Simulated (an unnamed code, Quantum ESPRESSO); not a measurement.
# Ir(111), 5 layers: vacuum level and surface dipole, part 4 of 6

Wanted: work functions and the surface dipole of Ir(111), 5 layers at several levels, with their cost.

Quantum ESPRESSO 7.5; plane-wave DFT, PBE, GBRV ultrasoft pseudopotentials; cross-check by the unnamed code with PAW datasets.

So far. Step 8 (SCF with pw.x: open boundaries by the effective …): The upper level is 5.517 eV against 5.516 eV from the periodic run.

### Step 9. Ground state: PBEsol, GBRV ultrasoft

Next, another level on the same atoms.

Level of this step: plane-wave DFT, PBEsol, GBRV ultrasoft pseudopotentials (Quantum ESPRESSO 7.5).

Contents of gbrv-pbesol.in:

```
&control
  prefix = 'gbrv-pbesol'
  outdir = './out'
  pseudo_dir = './pseudo'
  calculation = 'scf'
  tprnfor = .true.
/
&system
  ibrav = 0
  nat = 5
  ntyp = 1
  ecutwfc = 40
  ecutrho = 200
  occupations = 'smearing'
  smearing = 'mv'
  degauss = 0.02
/
&electrons
  conv_thr = 1e-07
  mixing_beta = 0.4
  electron_maxstep = 120
  mixing_mode = 'local-TF'
/
ATOMIC_SPECIES
  Ir  192.2170  ir_pbesol_v1.2.uspp.F.UPF
CELL_PARAMETERS angstrom
  2.71529003975634 0.00000000000000 0.00000000000000
  1.35764501987817 2.35151015307185 0.00000000000000
  0.00000000000000 0.00000000000000 24.86810013475265
ATOMIC_POSITIONS crystal
  Ir  0.666666666700 0.666666666700 0.321771325600
  Ir  0.000000000000 0.000000000000 0.410165180800
  Ir  0.333333333300 0.333333333300 0.500000000000
  Ir  0.666666666700 0.666666666700 0.589834819200
  Ir  0.000000000000 0.000000000000 0.678228674400
K_POINTS automatic
  12 12 1 0 0 0
```

On the command line:

```sh
OMP_NUM_THREADS=1 mpirun -n 4 pw.x -nk 4 -in gbrv-pbesol.in > gbrv-pbesol.out
```

Log:

```text
[banner, memory and clock lines left out]
Program PWSCF v.7.5 starts
[citation notice left out]

[...]
Message from routine setup:
[...]
bravais-lattice index     =            0
     lattice parameter (alat)  =       5.1312  a.u.
     unit-cell volume          =    1071.5250 (a.u.)^3
     number of atoms/cell      =            5
     number of atomic types    =            1
     number of electrons       =        75.00
     number of Kohn-Sham states=           46
     kinetic-energy cutoff     =      40.0000  Ry
     charge density cutoff     =     200.0000  Ry
     scf convergence threshold =      1.0E-07
     mixing beta               =       0.4000
     number of iterations used =            8  local-TF  mixing
     Exchange-correlation= SLA  PW   PSX  PSC
                           (   1   4  10   8   0   0   0)

[...]
PseudoPot. # 1 for Ir read from file:
     ./pseudo/ir_pbesol_v1.2.uspp.F.UPF
     Pseudo is Ultrasoft + core correction, Zval = 15.0
     Generated by new atomic code, or converted to UPF format
     Using radial grid of  983 points,  7 beta functions with:
                l(1) =   0
                l(2) =   0
                l(3) =   1
                l(4) =   1
                l(5) =   1
                l(6) =   2
                l(7) =   2
     Q(r) pseudized with  8 coefficients,  rinner =    1.400   1.400   1.400
                                                       1.400   1.400

     atomic species   valence    mass     pseudopotential
     Ir               15.00   192.21700     Ir( 1.00)

     12 Sym. Ops., with inversion, found ( 6 have fractional translation)

[...]
number of k points=    19  Marzari-Vanderbilt smearing, width (Ry)=  0.0200
[...]
Dense  grid:    51265 G-vectors     FFT dimensions: (  24,  24, 216)

     Smooth grid:    36735 G-vectors     FFT dimensions: (  24,  24, 192)

     Initial potential from superposition of free atoms

     starting charge      72.4999, renormalised to      75.0000

     negative rho (up, down):  1.887E+00 0.000E+00
     Starting wfcs are   60 randomized atomic wfcs

     Self-consistent Calculation

     iteration #  1     ecut=    40.00 Ry     beta= 0.40
     Davidson diagonalization with overlap
     ethr =  1.00E-02,  avg # of iterations =  5.8

     negative rho (up, down):  1.687E+00 0.000E+00

     total energy              =    -908.46897138 Ry
     estimated scf accuracy    <       9.28361407 Ry

     iteration #  2     ecut=    40.00 Ry     beta= 0.40
[...]
negative rho (up, down):  1.552E+00 0.000E+00

[...]
total energy              =    -908.04405722 Ry
     estimated scf accuracy    <       1.91392250 Ry

     iteration #  3     ecut=    40.00 Ry     beta= 0.40
[...]
negative rho (up, down):  1.527E+00 0.000E+00

[...]
total energy              =    -908.10880604 Ry
     estimated scf accuracy    <       0.20837108 Ry

     iteration #  4     ecut=    40.00 Ry     beta= 0.40
[...]
negative rho (up, down):  1.570E+00 0.000E+00

[...]
total energy              =    -908.14750057 Ry
     estimated scf accuracy    <       0.00719938 Ry

     iteration #  5     ecut=    40.00 Ry     beta= 0.40
[...]
negative rho (up, down):  1.602E+00 0.000E+00

[...]
total energy              =    -908.14704296 Ry
     estimated scf accuracy    <       0.00216740 Ry

     iteration #  6     ecut=    40.00 Ry     beta= 0.40
[...]
negative rho (up, down):  1.605E+00 0.000E+00

[...]
total energy              =    -908.14694962 Ry
     estimated scf accuracy    <       0.00142978 Ry

[...]
iteration # 12     ecut=    40.00 Ry     beta= 0.40
[...]
negative rho (up, down):  1.593E+00 0.000E+00

[...]
total energy              =    -908.14630435 Ry
     estimated scf accuracy    <       0.00000310 Ry

     iteration # 13     ecut=    40.00 Ry     beta= 0.40
[...]
negative rho (up, down):  1.593E+00 0.000E+00

[...]
total energy              =    -908.14630485 Ry
     estimated scf accuracy    <       0.00000025 Ry

     iteration # 14     ecut=    40.00 Ry     beta= 0.40
[...]
negative rho (up, down):  1.593E+00 0.000E+00

[...]
total energy              =    -908.14630495 Ry
     estimated scf accuracy    <       0.00000012 Ry

     iteration # 15     ecut=    40.00 Ry     beta= 0.40
[...]
negative rho (up, down):  1.593E+00 0.000E+00

[...]
End of self-consistent calculation

          k = 0.0000 0.0000 0.0000 (  4559 PWs)   bands (ev):

   -42.1150 -41.9053 -41.6060 -41.5244 -41.5244 -41.5120 -41.5120 -41.4046
   -41.4046 -41.1661 -41.1540 -41.0328 -41.0328 -41.0328 -41.0328  -2.7348
    -1.7290  -0.5045   0.0684   0.1306   3.7352   3.8630   4.0586   4.0586
     4.2578   4.2578   4.2987   4.2987   4.3006   4.8339   4.8339   4.8994
     4.8994   5.2231   6.7094   6.7094   6.8150   6.8150   7.3766   7.3766
     7.3971   7.9934   8.2024   8.2024   8.6811   8.6811

          k = 0.0000 0.0962 0.0000 (  4543 PWs)   bands (ev):

   -42.1015 -41.9007 -41.6262 -41.5653 -41.5358 -41.5347 -41.5221 -41.4452
   -41.4132 -41.1616 -41.1526 -41.0725 -41.0720 -41.0425 -41.0425  -2.4649
    -1.4667  -0.2386   0.3289   0.4013   3.4844   3.6238   3.8687   4.1577
     4.1632   4.2656   4.3363   4.4110   4.5186   4.7228   4.8161   5.0041
     5.0064   5.1115   6.3629   6.4459   6.7240   6.7927   6.8919   7.1198
     7.3980   7.8843   8.2146   8.7028   9.1038   9.9337

[...]
the Fermi energy is     7.8372 ev

!    total energy              =    -908.14630499 Ry
     estimated scf accuracy    <          4.8E-09 Ry
     smearing contrib. (-TS)   =       0.00174361 Ry
     internal energy E=F+TS    =    -908.14804860 Ry

     The total energy is F=E-TS. E is the sum of the following terms:
     one-electron contribution =   -7629.17798449 Ry
     hartree contribution      =    3839.33625025 Ry
     xc contribution           =    -250.62305629 Ry
     ewald contribution        =    3132.31674193 Ry

     convergence has been achieved in  15 iterations

     negative rho (up, down):  1.593E+00 0.000E+00

     Forces acting on atoms (cartesian axes, Ry/au):

     atom    1 type  1   force =     0.00000000    0.00000000    0.01759641
     atom    2 type  1   force =     0.00000000   -0.00000000   -0.00087450
     atom    3 type  1   force =     0.00000000   -0.00000000    0.00000000
     atom    4 type  1   force =     0.00000000    0.00000000    0.00087450
     atom    5 type  1   force =     0.00000000    0.00000000   -0.01759641

     Total force =     0.024916     Total SCF correction =     0.000187

[...]
```

This step gave:

* free energy: -12355.9599 eV
* Fermi energy: 7.837 eV

### Step 10. Potential by pp.x

Contents of gbrv-pbesol.pot.in:

```
&inputpp
  prefix = 'gbrv-pbesol'
  outdir = './out'
  filplot = 'gbrv-pbesol.pot.dat'
  plot_num = 11
/
```

On the command line:

```sh
OMP_NUM_THREADS=1 mpirun -n 4 pp.x -in gbrv-pbesol.pot.in > gbrv-pbesol.pot.out
```

This step gave:

* work function of the upper face: 5.651 eV
* slope of the potential above: 2.02e-4 eV/Å
* upper vacuum line continued to the top atoms, over the Fermi level: 5.650 eV
* work function of the lower face: 5.651 eV
* slope of the potential below: -1.38e-4 eV/Å
* lower vacuum line continued to the bottom atoms, over the Fermi level: 5.651 eV

The upper face goes from 5.516 eV (PBE, GBRV) to 5.651 eV, a change of +0.135 eV.

### Step 11. Ground state: PBE, SSSP efficiency

Level of this step: plane-wave DFT, PBE, SSSP efficiency pseudopotentials (Quantum ESPRESSO 7.5).

sssp-pbe.in, as its differences from the input of step 9:

```diff
@@ -1,3 +1,3 @@
 &control
-  prefix = 'gbrv-pbesol'
+  prefix = 'sssp-pbe'
   outdir = './out'
@@ -11,4 +11,4 @@
   ntyp = 1
-  ecutwfc = 40
-  ecutrho = 200
+  ecutwfc = 45
+  ecutrho = 360
   occupations = 'smearing'
@@ -24,3 +24,3 @@
 ATOMIC_SPECIES
-  Ir  192.2170  ir_pbesol_v1.2.uspp.F.UPF
+  Ir  192.2170  Ir_pbe_v1.2.uspp.F.UPF
 CELL_PARAMETERS angstrom
```

On the command line:

```sh
OMP_NUM_THREADS=1 mpirun -n 4 pw.x -nk 4 -in sssp-pbe.in > sssp-pbe.out
```

Log:

```text
[banner, memory and clock lines left out]
Program PWSCF v.7.5 starts
[citation notice left out]

[...]
Message from routine setup:
[...]
bravais-lattice index     =            0
     lattice parameter (alat)  =       5.1312  a.u.
     unit-cell volume          =    1071.5250 (a.u.)^3
     number of atoms/cell      =            5
     number of atomic types    =            1
     number of electrons       =        75.00
     number of Kohn-Sham states=           46
     kinetic-energy cutoff     =      45.0000  Ry
     charge density cutoff     =     360.0000  Ry
     scf convergence threshold =      1.0E-07
     mixing beta               =       0.4000
     number of iterations used =            8  local-TF  mixing
     Exchange-correlation= SLA  PW   PBE  PBE
                           (   1   4   3   4   0   0   0)

[...]
PseudoPot. # 1 for Ir read from file:
     ./pseudo/Ir_pbe_v1.2.uspp.F.UPF
     Pseudo is Ultrasoft + core correction, Zval = 15.0
     Generated by new atomic code, or converted to UPF format
     Using radial grid of  983 points,  7 beta functions with:
                l(1) =   0
                l(2) =   0
                l(3) =   1
                l(4) =   1
                l(5) =   1
                l(6) =   2
                l(7) =   2
     Q(r) pseudized with  8 coefficients,  rinner =    1.400   1.400   1.400
                                                       1.400   1.400

     atomic species   valence    mass     pseudopotential
     Ir               15.00   192.21700     Ir( 1.00)

     12 Sym. Ops., with inversion, found ( 6 have fractional translation)

[...]
number of k points=    19  Marzari-Vanderbilt smearing, width (Ry)=  0.0200
[...]
Dense  grid:   123643 G-vectors     FFT dimensions: (  36,  36, 288)

     Smooth grid:    43353 G-vectors     FFT dimensions: (  24,  24, 216)

     Initial potential from superposition of free atoms

     starting charge      72.4998, renormalised to      75.0000

     negative rho (up, down):  1.888E+00 0.000E+00
     Starting wfcs are   60 randomized atomic wfcs

     Self-consistent Calculation

     iteration #  1     ecut=    45.00 Ry     beta= 0.40
     Davidson diagonalization with overlap
     ethr =  1.00E-02,  avg # of iterations =  5.5

     negative rho (up, down):  1.703E+00 0.000E+00

     total energy              =    -909.13591740 Ry
     estimated scf accuracy    <       7.72411176 Ry

     iteration #  2     ecut=    45.00 Ry     beta= 0.40
[...]
negative rho (up, down):  1.542E+00 0.000E+00

[...]
total energy              =    -908.58636810 Ry
     estimated scf accuracy    <       2.03650292 Ry

     iteration #  3     ecut=    45.00 Ry     beta= 0.40
[...]
negative rho (up, down):  1.543E+00 0.000E+00

[...]
total energy              =    -908.75349928 Ry
     estimated scf accuracy    <       0.10764027 Ry

     iteration #  4     ecut=    45.00 Ry     beta= 0.40
[...]
negative rho (up, down):  1.609E+00 0.000E+00

[...]
total energy              =    -908.77001133 Ry
     estimated scf accuracy    <       0.00977533 Ry

     iteration #  5     ecut=    45.00 Ry     beta= 0.40
[...]
negative rho (up, down):  1.623E+00 0.000E+00

[...]
total energy              =    -908.76932296 Ry
     estimated scf accuracy    <       0.00386879 Ry

     iteration #  6     ecut=    45.00 Ry     beta= 0.40
[...]
negative rho (up, down):  1.627E+00 0.000E+00

[...]
total energy              =    -908.76903061 Ry
     estimated scf accuracy    <       0.00543323 Ry

[...]
iteration # 11     ecut=    45.00 Ry     beta= 0.40
[...]
negative rho (up, down):  1.603E+00 0.000E+00

[...]
total energy              =    -908.76710773 Ry
     estimated scf accuracy    <       0.00002707 Ry

     iteration # 12     ecut=    45.00 Ry     beta= 0.40
[...]
negative rho (up, down):  1.603E+00 0.000E+00

[...]
total energy              =    -908.76710706 Ry
     estimated scf accuracy    <       0.00000279 Ry

     iteration # 13     ecut=    45.00 Ry     beta= 0.40
[...]
negative rho (up, down):  1.602E+00 0.000E+00

[...]
total energy              =    -908.76710758 Ry
     estimated scf accuracy    <       0.00000025 Ry

     iteration # 14     ecut=    45.00 Ry     beta= 0.40
[...]
negative rho (up, down):  1.602E+00 0.000E+00

[...]
End of self-consistent calculation

          k = 0.0000 0.0000 0.0000 (  5537 PWs)   bands (ev):

   -41.9725 -41.7634 -41.4645 -41.3840 -41.3840 -41.3716 -41.3716 -41.2640
   -41.2640 -41.0208 -41.0090 -40.8886 -40.8886 -40.8886 -40.8886  -2.5257
    -1.5215  -0.3043   0.2575   0.3229   3.9063   4.0329   4.2196   4.2196
     4.4231   4.4231   4.4606   4.4606   4.4684   4.9982   4.9982   5.0625
     5.0625   5.4004   6.8550   6.8550   6.9619   6.9619   7.5238   7.5238
     7.5652   8.1677   8.3486   8.3486   8.8276   8.8276

          k = 0.0000 0.0962 0.0000 (  5559 PWs)   bands (ev):

   -41.9592 -41.7588 -41.4848 -41.4248 -41.3953 -41.3942 -41.3817 -41.3045
   -41.2727 -41.0164 -41.0075 -40.9281 -40.9277 -40.8982 -40.8982  -2.2560
    -1.2593  -0.0386   0.5174   0.5930   3.6556   3.7932   4.0303   4.3212
     4.3325   4.4267   4.5012   4.5752   4.6804   4.8873   4.9816   5.1700
     5.1750   5.2741   6.5132   6.5943   6.8809   6.9480   7.0379   7.2756
     7.5447   8.0360   8.3607   8.8491   9.2553  10.0880

[...]
the Fermi energy is     7.9889 ev

!    total energy              =    -908.76710773 Ry
     estimated scf accuracy    <       0.00000004 Ry
     smearing contrib. (-TS)   =       0.00177096 Ry
     internal energy E=F+TS    =    -908.76887869 Ry

     The total energy is F=E-TS. E is the sum of the following terms:
     one-electron contribution =   -7628.75168484 Ry
     hartree contribution      =    3839.51743681 Ry
     xc contribution           =    -251.85137260 Ry
     ewald contribution        =    3132.31674194 Ry

     convergence has been achieved in  14 iterations

     negative rho (up, down):  1.602E+00 0.000E+00

     Forces acting on atoms (cartesian axes, Ry/au):

     atom    1 type  1   force =     0.00000000    0.00000000   -0.00106987
     atom    2 type  1   force =     0.00000000    0.00000000   -0.00003548
     atom    3 type  1   force =     0.00000000   -0.00000000    0.00000000
     atom    4 type  1   force =     0.00000000   -0.00000000    0.00003548
     atom    5 type  1   force =     0.00000000    0.00000000    0.00106987

     Total force =     0.001514     Total SCF correction =     0.001010
     SCF correction compared to forces is large: reduce conv_thr to get better values

[...]
```

Read from the output:

```
free energy  : -12364.4064 eV
Fermi energy : 7.989 eV
```

### Step 12. Electrostatic potential

Contents of sssp-pbe.pot.in:

```
&inputpp
  prefix = 'sssp-pbe'
  outdir = './out'
  filplot = 'sssp-pbe.pot.dat'
  plot_num = 11
/
```

On the command line:

```sh
OMP_NUM_THREADS=1 mpirun -n 4 pp.x -in sssp-pbe.pot.in > sssp-pbe.pot.out
```

This step gave:

- work function of the upper face: 5.515 eV
- slope of the potential above: 1.87e-4 eV/Å
- upper vacuum line continued to the top atoms, over the Fermi level: 5.514 eV
- work function of the lower face: 5.515 eV
- slope of the potential below: -1.27e-4 eV/Å
- lower vacuum line continued to the bottom atoms, over the Fermi level: 5.515 eV

The upper face goes from 5.516 eV (PBE, GBRV) to 5.515 eV, a change of -0.001 eV; the files are those of the first run, so only the cutoffs change.

(Part 4 of 6 ends here.)

[Logs are printed without paths, hosts, clocks, repeated set-up lines and the standing remarks that a program may print on its own settings, such as how far it seeks lower states.]

[Hosts, paths, dates, database ids (printed as entryN), source tags and the programs' standing remarks are cut or masked in the printed files.]

[Maps of the electrostatic potential energy from the unnamed code leave out the sawtooth potential of an applied field or a dipole correction, so their vacuum need not be flat; planar profiles and work functions include it.]
